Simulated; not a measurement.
**Effective band structure of Li3BrCl2 (Br on 33 % of the Cl sites, one arrangement)**

The structure is monoclinic, space group C2/m (No. 12). Conventional cell: a = 6.396 Å, b = 11.079 Å, c = 6.396 Å, α = 90.00°, β = 109.47°, γ = 90.00°. Nearest to Cl lie 6 Li at 2.59 to 2.60 Å. Cl has 6 Li at 2.55 to 2.64 Å nearest. Nearest to Br lie 6 Li at 2.67 Å. Cl has 6 Li at 2.55 to 2.63 Å nearest. Nearest to Li lie 4 Cl at 2.55 to 2.64 Å and 2 Br at 2.67 Å. Nearest to Li lie 4 Cl at 2.55 to 2.63 Å and 2 Br at 2.67 Å. It derives from LiCl. Farther neighbours and most contacts between anions are not listed.

```xyz
12
Lattice="2.6112 -2.6112 -5.2225 2.6112 5.2225 2.6112 2.6112 -2.6112 5.2225" Properties=species:S:1:pos:R:3 pbc="T T T"
Cl    2.6112   -2.6112   -2.6112
Cl    5.2315    0.0090    2.6112
Cl    5.2135   -2.6202    0.0000
Br    2.6054    2.6054    2.6112
Br    2.6171    0.0058    0.0000
Cl    2.6112   -2.6112    2.6112
Li    2.5495   -0.0161   -2.6694
Li    2.6638   -2.6638   -0.0201
Li    5.2843    0.0161    0.0581
Li   -0.0526    0.0526    0.0201
Li    2.6273    2.6730   -0.0581
Li    2.5952   -0.0618    2.6694
```

* method: DFT, r2SCAN, plane-wave PAW, default files, scalar-relativistic
* program: unnamed code
* settings of one run: cutoff 500 eV, 4×4×4 k-mesh, Fermi-Dirac occupations, smearing width 0.02 eV, photon energies (21.2, 60, 1253.6, 1486.7, 9251.7) eV, gaussian fwhm 0.6 eV, lorentzian fwhm at zero 0.05 eV, lorentzian slope 0.08 eV per eV, sample temperature 20 K, light unpolarised, analyser angle 54.7 deg from the beam (unpolarised) or the polarisation (linear), emission gaussian fwhm 0.5 eV, DOS method Gaussian, spectral half width 0.2 eV, supercell matrix ([-2, 0, 1], [1, 0, 1], [0, 2, -1]), paw
* cost: 3 runs, 33 s in all on 4 threads of Intel Xeon 6975P-C (Granite Rapids), shared host (the runs of this entry)
* notes: The structure was built from a prototype and need not be the compound’s stable phase. Semilocal Kohn–Sham gaps are too small.
* least gap of the main run, on its meshes and path: 6.38 eV
* valence top among the solved points: 0.00 eV, weight 0.61 at (0.00, 0.00, 0.00) of the small cell's zone
* conduction bottom among the solved points: 6.38 eV, weight 0.82 at (0.00, 0.00, 0.00) of the small cell's zone
* weight of the stored levels near the edges (6 eV each way at most) held by levels of under half a state: 39 %, in 9.5 levels a point
* strongest listed peak within 13 eV of the zero, at 1486.7 eV: 0.8 eV binding, mostly Br 4p
* strongest listed peak within 13 eV of the zero, at 21.2 eV: 1.3 eV binding, mostly Cl 3p

In Li3BrCl2 (Br on 33 % of the Cl sites, one arrangement), 26 % of the unfolded weight of the stored levels near the edges (6 eV each way at most) lies in levels of weight 0.8 or more, which follow one band of the small cell, and 39 % in levels under 0.5; close or degenerate levels can share a band's weight without a visible splitting, and the cell has a gap of 6.38 eV. At 21.2 eV the valence spectrum has its highest listed peaks within 10.8 eV at 1.3 eV (Cl 3p) and 2.8 eV (Cl 3p).

[Logs are printed without paths, hosts, clocks, repeated set-up lines and the standing remarks that a program may print on its own settings, such as how far it seeks lower states.]

[Hosts, paths, dates, database ids (printed as entryN), source tags and the programs' standing remarks are cut or masked in the printed files.]

[Maps of the electrostatic potential energy from the program leave out the sawtooth potential of an applied field or a dipole correction, so their vacuum need not be flat; work functions include it.]
